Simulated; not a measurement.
## Sc2NF2 MXene bilayer, AA: dipole of the cell against applied field, fitted and tested on a withheld row

System: Sc2NF2 MXene bilayer, AA, 4 F, 4 Sc and 2 N in the cell. Cell as run: a = 3.128, b = 3.128, c = 29.489 Å, angles 90.0, 90.0, 120.0°, 10 atoms. From the study “Sc2NF2 MXene bilayer (AA) in a perpendicular field”.

Method: plane-wave DFT, LDA, built-in PAW; response to a field along the normal, atoms held. The program's warnings: vacuum below Fermi and xc potential rough in thin density. There is no gap over 0.03 eV, with or without the field. The first relaxation ran with spin and lost its moment, and the later runs have none; other magnetic states were not tried.

Results; the value marked ? is withheld:

```tsv
applied field (V/Å)	dipole of the cell (e·Å)
-0.2	-0.1096
-0.1	-0.0548
0	0.0000
0.1	?
0.2	0.1096
0.35	0.1917
```

**Question.** Choose a law, fit it, and give the withheld dipole of the cell (applied field = 0.1 V/Å).

**Law.** In a weak field the induced dipole is proportional to the field, so the points should lie on a straight line whose intercept is the permanent dipole. In symbols, p = c0 + c1 F, with dipole of the cell in e·Å.

**Fit.** Least squares on 5 rows: the means are 0.05 for F and 0.02738 for the value; the sums about the means are Sxx = 0.2 and Sxy = 0.10957. So c1 = Sxy/Sxx = 0.54785 and c0 = 0.02738 − c1 × 0.05 = -1.2500e-5.

```tsv
applied field (V/Å)	computed	fit	computed − fit
-0.2	-0.1096	-0.10958	-0.00002
-0.1	-0.0548	-0.05480	0.00000
0	0.0000	-0.00001	0.00001
0.2	0.1096	0.10956	0.00004
0.35	0.1917	0.19173	-0.00003
```

The slope, 0.548 e Å²/V, is the response of the cell; times 14.40 eV Å it is a polarisability volume α of 7.89 Å³. Over the cell's area of 8.475 Å², 4πα/A = 11.7 Å, which in a slab model is d (1 − 1/ε).

**Prediction.** At applied field = 0.1 V/Å the law predicts 0.05477 e·Å. The computed value is 0.0548 e·Å, within one unit of its last digit of the prediction. The row lies between fitted rows, so this is an interpolation. The miss is of the size of the rounding of the printed values.

Wall times in the study that this comes from, which may hold more runs than are used here (LDA, Sc2NF2, 10 atoms, k-mesh 18×18×1, cutoff 420 eV), all on 4 threads of Intel Xeon Platinum 8488C (Sapphire Rapids), shared host:

| run | runs | wall time |
| --- | --- | --- |
| SCF, bands and DOS | 2 | 31 to 37 s each |
| SCF and bands | 4 | 19 to 21 s each |

[Logs are printed without paths, hosts, clocks, repeated set-up lines and the standing remarks that a program may print on its own settings, such as how far it seeks lower states.]

[Hosts, paths, dates, database ids (printed as entryN), source tags and the programs' standing remarks are cut or masked in the printed files.]

[Maps of the electrostatic potential energy from the program leave out the sawtooth potential of an applied field or a dipole correction, so their vacuum need not be flat; planar profiles and work functions include it.]
